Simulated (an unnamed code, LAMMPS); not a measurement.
# Which site? a vacancy of Ga in amorphous 29Ga2O3-71GeO2 (mol %) (86 atoms), part 2 of 3

At which site of amorphous 29Ga2O3-71GeO2 (mol %) (86 atoms) does a vacancy of Ga cost least, and what about the site decides it?

unnamed code; Kohn-Sham DFT, PBE, PAW (set soft_1), plane waves.

The cell: 14 Ga, 17 Ge and 55 O. The quench rate of 100 K/ps is many orders above laboratory rates. The network of bonds at the start is that of the classical potential that made the cell. Only the Γ point is sampled, in a cell whose shortest periodic width is 11 Å.

So far. Step 2 (Single point at the start): The r.m.s. force at the start is 0.97 eV/Å. Step 3 (Relaxation): The relaxation converged after 17 steps, 7.65 eV below its start, with a largest force component of 0.050 eV/Å.

## Step 4: Single point at the relaxed geometry

One more single point at the end of the walk gives the fuller output and checks the residual forces.

File input.yaml:

```yaml
crystal:
  lattice:
    - [11.14215, 0.0, 0.0]
    - [0.0, 11.14215, 0.0]
    - [0.0, 0.0, 11.14215]
  atoms:
    - { symbol: Ga, position: [0.93635, 0.83106, 0.51115] }
    - { symbol: Ga, position: [0.81891, 0.40903, 0.89839] }
    - { symbol: Ga, position: [0.3225, 0.84588, 0.79345] }
    - { symbol: Ga, position: [0.87096, 0.87598, 0.76287] }
    - { symbol: Ga, position: [0.18095, 0.61767, 0.90058] }
    - { symbol: Ga, position: [0.09247, 0.9765, 0.25317] }
    [... 74 atom lines left out ...]
    - { symbol: O, position: [0.96401, 0.95757, 0.63296] }
    - { symbol: O, position: [0.0098, 0.93855, 0.11318] }
    - { symbol: O, position: [0.05851, 0.13804, 0.28432] }
    - { symbol: O, position: [0.00171, 0.69592, 0.14948] }
    - { symbol: O, position: [0.6825, 0.8034, 0.25417] }
    - { symbol: O, position: [0.74053, 0.30233, 0.77824] }
kpoints:
  mp_grid: { grid: [1, 1, 1] }
hamiltonian:
  xc: pbe
  pseudopotentials: { kind: paw, paw: { folder: soft_1 } }
scf:
  occupations: { method: fixed }
output:
  forces: true
  stress: true
  populations: true
  dos:
    method: { smearing: { sigma: 0.1 } }
    de: 0.1
    projected: { site_lists: { Ga: [Ga], Ge: [Ge], O: [O] } }
  eigenvalues: true
  write_density: true
  write_potential: true
  volumetric_format: npy
```

Started as:

```
> dft run input.yaml --threads 4 --pin off --max-ram 8192MiB --backend cpu --events-out ev --progress --plain --runs-dir out
```

Numbers of over 12 decimals in the logs are rounded to 6 here.

Log:

```text
[...]
Crystal: 86 atoms, lattice volume = 1383.270 Å³
Basis set: ecut = 420 eV, 27081 PW (Γ), exchange–correlation on 150×150×150 points (8 copies of the dense FFT grid, shifted against one another)
Bands: 461, of which v1, the nominal top of the filled ones, is band 375 counted from 1 (374 counted from 0)
Symmetry: 1 space group operations
[...]
k-points: 1
[...]
SCF iter   1: F=—  HF=-157209.167347 eV  |F-HF|=—  |Δ(HF+E_count)|=         —  Δρ=9.54e-2  dr2=8.05e1  ethr=3.10e-3  ⟨swp⟩=4.0  Hψ=1561  notcnv=0  defer=83
[...]
SCF iter  14: F=-157184.050491 eV  HF=-157184.050491 eV  |F-HF|=1.99e-8  |Δ(HF+E_count)|=   9.94e-8  Δρ=1.12e-6  dr2=1.88e-8  ethr=1.33e-11  ⟨swp⟩=17.0  Hψ=3574  notcnv=0
SCF 1 converged in 14 iterations: F = -157184.050491 eV  dr2 = 1.88e-8
[...]
WARN: The input density's exchange-correlation potential varies sharply where the density is thin. Do not read a vacuum level from v_tot or v_xc, or from such a field of the output density. On a cell that repeats whose density bears no net charge and no dipole along the vacuum's axis use v_es (v_loc + v_h of the components); [...]
SCF converged after 14 iterations
Free energy (F): -157184.050491 eV
[...]
Internal energy: -157184.050491 eV  (E = F + TS)
E sigma→0 (E₀):  -157184.050491 eV
Fermi energy:    3.029009 eV
[...]
--- Forces (eV/Å), atoms counted from 1 ---
  atom   1  Ga     0.00227885    -0.00403565     0.00180117
  atom   2  Ga     0.02600956    -0.00438293     0.00290755
  atom   3  Ga     0.03047022    -0.00657551     0.01623441
  atom   4  Ga    -0.01717889    -0.00957930    -0.00175127
  atom   5  Ga     0.01003329    -0.01741371     0.00177207
  atom   6  Ga     0.03738491    -0.01374696    -0.00660797
  atom   7  Ga     0.00339506     0.00620168     0.00935787
  atom   8  Ga     0.03291713     0.00199836    -0.00057815
  atom   9  Ga    -0.00030525    -0.00642359    -0.01169923
  atom  10  Ga     0.00389324    -0.00342056     0.01645115
  atom  11  Ga    -0.01554909     0.00551205    -0.00973127
  atom  12  Ga     0.01699406     0.03503050    -0.02294172
  atom  13  Ga    -0.01037182     0.00203704     0.00820968
  atom  14  Ga     0.00463718    -0.01939008     0.03197684
[...]
atom  85  O      0.01449426     0.00656771     0.00550058
  atom  86  O     -0.00525615    -0.01395561    -0.01903309
  max |Σ_I F_I| component: 3.59e-5 eV/Å
--- Stress (GPa, compression-positive) ---
       -3.459087       0.233634       1.275736
        0.233634      -3.555905      -0.640721
        1.275736      -0.640721      -3.911558
  P = ⅓ Tr σ = -3.6422 GPa (-36.422 kbar)
--- Band table (eV) ---
[...]
--- Löwdin populations: 86 sites ---
  site symbol       q [e]
     0     Ga     11.9038
     1     Ga     11.8861
     2     Ga     11.8804
[...]
85      O      6.6664
  spilling = 0.004863 (of n_electrons = 750.000000)
```

The job ended after 35 s (4 threads of Arm Neoverse V2, shared host; peak memory 2 GiB; 2.3 min of CPU time).

The program notes that the exchange-correlation potential is rough where the density is thin.

The run gave:

```yaml
free_energy: -157184.0505 eV
free_energy_per_atom: -1827.7215 eV/atom
scf_cycles: 14
pressure: -3.642 GPa
r_m_s_force_component: 0.01177 eV/Å
longest_force: 0.064 eV/Å
fermi_energy: 3.029 eV
spacing_of_highest_filled_and_lowest_empty_level: 1.418 eV
spilling_of_the_projection: 0.004863
```

Löwdin charges by element and coordination (they lack the spilled electrons, 0.042 e an atom on average):

```csv
element,coordination,atoms,mean charge (e),spread,least,most
Ga,all,14,1.10,0.019,1.06,1.14
Ga,4,12,1.10,0.0197,1.06,1.14
Ga,5,2,1.09,0.0014,1.09,1.09
Ge,all,17,1.50,0.0199,1.46,1.53
O,all,55,-0.677,0.0195,-0.719,-0.640
O,2,39,-0.683,0.0186,-0.719,-0.646
O,3,16,-0.664,0.0146,-0.691,-0.640
```

Density of states as counts of states in windows of 1 eV (from the Fermi level), total and the larger projections:

```csv
from (eV),to (eV),total,O p,Ge p,Ge s,Ga s
-10,-9,2.1,1.1,0.1,0.8,0.0
-9,-8,11.9,6.1,0.4,3.8,0.5
-8,-7,12.8,7.0,0.5,2.9,1.1
-7,-6,18.4,11.2,1.1,1.6,2.9
-6,-5,21.1,14.3,2.4,0.6,2.0
-5,-4,41.6,30.7,5.6,0.3,0.7
-4,-3,36.6,28.9,2.8,0.2,0.3
-3,-2,55.4,47.9,2.3,0.2,0.3
-2,-1,81.8,77.1,1.2,0.1,0.2
-1,0,47.4,45.7,0.3,0.0,0.1
0,1,0.9,0.9,0.0,0.0,0.0
1,2,2.0,0.4,0.0,0.5,0.6
2,3,1.5,0.4,0.1,0.3,0.3
3,4,13.4,3.7,1.0,3.0,2.4
4,5,16.4,4.4,1.5,3.1,3.4
```

With fixed occupations the program's Fermi level is the highest filled level; weight inside the gap is the broadening of levels at its edges.

Between -25 and -10 eV lie 420 more states.

The levels nearest the highest filled one (over half full), pooled over k-points and spins:

```csv
level less the highest filled one (eV),occupation
-0.566,2
-0.516,2
-0.414,2
-0.363,2
-0.295,2
0,2
1.42,0
2.99,0
3.08,0
3.26,0
3.54,0
3.69,0
```

Electrostatic potential energy in the bc plane at fractional x = 0.198, with atoms of Ga and Ge and O within 0.2 Å of it. With pseudopotentials it is smooth inside the atoms' cores, unlike the true potential.

Ten even steps from '_' (-29 eV) to '@' (10 eV), each cell a mean:
```
@@@@@@@@@@@@@@##----****##%%%%##++********##--____::@@@@@@@@@@
@@@@@@@@@@@@%%..____==%%%%@@@@%%##**@@@@@@****====##@@@@@@@@@@
@@@@@@@@@@@@%%::____**@@@@@@@@%%####@@@@@@**##%%@@@@@@@@@@@@@@
@@@@@@@@@@@@@@%%##%%@@@@@@@@@@@@##**##%%##**%%@@@@@@@@%%**++%%
%%@@@@@@@@@@@@@@@@@@@@@@@@@@@@@@%%%%######%%@@@@@@@@%%==____..
%%%%%%@@@@@@@@@@@@@@@@@@@@@@@@@@@@@@%%%%%%@@@@@@@@@@%%++____..
****##%%@@@@@@@@@@@@@@@@@@@@@@@@@@@@%%%%%%%%@@@@@@@@@@%%##**##
++++**%%@@@@@@@@@@@@@@@@@@@@@@@@%%%%######%%%%@@@@@@@@@@%%%%**
****##%%@@@@@@@@@@@@@@@@@@@@@@%%**++++==++**%%@@@@@@@@@@%%%%##
----##@@@@@@@@@@@@@@@@@@@@@@@@%%====++====**%%##%%@@@@@@%%%%**
____--@@@@@@@@@@@@@@@@@@@@@@@@%%%%####****##==..::##@@%%%%%%..
____++@@@@@@@@@@@@@@@@@@@@@@@@@@%%%%%%%%%%%%==__..##%%%%%%%%--
##%%@@@@@@@@@@@@@@@@@@@@@@@@@@@@@@@@@@@@@@@@@@%%%%@@@@%%%%@@%%
@@@@@@@@@@@@%%%%%%%%@@@@@@@@@@@@@@@@@@@@@@@@@@@@@@@@@@@@@@@@@@
@@@@@@@@@@%%**====++##%%@@@@@@@@@@@@@@@@@@@@@@@@@@@@@@@@@@@@@@
%%@@@@@@%%**::::::::++%%@@@@@@@@@@@@@@@@@@%%%%%%@@@@@@@@@@%%%%
%%%%@@%%%%++::----::==%%@@@@@@@@@@@@@@@@##--::++%%%%%%%%%%%%%%
%%%%%%@@%%**--::::--**%%@@@@@@@@@@@@@@@@##____--%%%%%%%%%%####
##%%@@@@%%%%##**++::__::##@@@@@@@@@@@@@@@@****%%%%%%%%%%##----
##@@@@@@@@@@@@%%##______==@@@@@@@@@@@@@@@@@@@@@@@@%%%%%%##::..
@@@@@@@@@@@@@@@@%%==..::**@@@@@@@@@@@@@@@@@@@@@@@@@@@@@@@@%%##
@@@@@@@@@@@@@@@@@@%%******%%@@@@@@@@@@@@@@@@@@@@@@@@@@@@@@@@@@
@@@@@@@@@@@@@@@@%%##==--==**%%%%%%@@@@@@@@@@@@%%%%@@@@@@@@@@@@
@@@@@@@@@@@@@@@@%%##==--==**##==--**%%%%%%@@**....==@@@@@@@@@@
```
Columns run along b (11.1 Å; values clipped at the 3rd and 97th percentile), rows up along c (11.1 Å). Atoms in or near the plane, at fractional coordinates: Ga at (0.62, 0.90), Ge at (0.25, 0.31), O at (0.93, 0.79), O at (0.02, 0.54), O at (0.77, 0.98), O at (0.34, 0.18), O at (0.27, 0.92).

Valence density in the bc plane at fractional x = 0.198, with atoms of Ga and Ge and O within 0.2 Å of it. It is the smooth field of the valence electrons, not physical close to the nuclei.

Ten steps, logarithmic in the rise over the least value, from '0' (0 e/Å³) to '9' (22 e/Å³), each cell a mean:
```
0000001344321123433322467520000
0000013576421011237863345310000
0000002566410000138973111100110
1000001233100000023432100012443
2100000000000000001121100024675
2100000000000000000122100024665
2110000000000000000111100012333
2210000000000001111111000000112
2210000000000012333221110000012
5431000000000013443222232100023
7752000000000001222112455310125
6641000000000000110012455310125
3320000001110000000001232100012
0000000011110000000000010000000
0000011222110000000000000000000
0000124784110000000012211000000
0000125996210000000134532100011
1100013564321000000135542101122
3100001234653100000023331111344
3100000136774100000001110001355
2000000024653100000000000001233
0000000012322111100000000000000
0000000001222123321000122200000
0000000112222234432111466420000
```
Columns run along b (11.1 Å), rows up along c (11.1 Å). Atoms in or near the plane, at fractional coordinates: Ga at (0.62, 0.90), Ge at (0.25, 0.31), O at (0.93, 0.79), O at (0.02, 0.54), O at (0.77, 0.98), O at (0.34, 0.18), O at (0.27, 0.92).

Filled and empty levels are parted by 1.42 eV (at Γ alone); a semilocal functional tends to put such gaps too low. In a disordered cell it changes from sample to sample, and tail or defect levels can set it. Mean Löwdin charges: Ga +1.10, Ge +1.50, O -0.68 e (they miss 0.49 % of the electrons, so they add up to more than the cell's charge).

[end of part 2 of 3]

[Logs are printed without paths, hosts, clocks, repeated set-up lines and the standing remarks that a program may print on its own settings, such as how far it seeks lower states.]

[Hosts, paths, dates, database ids (printed as entryN), source tags and the programs' standing remarks are cut or masked in the printed files.]
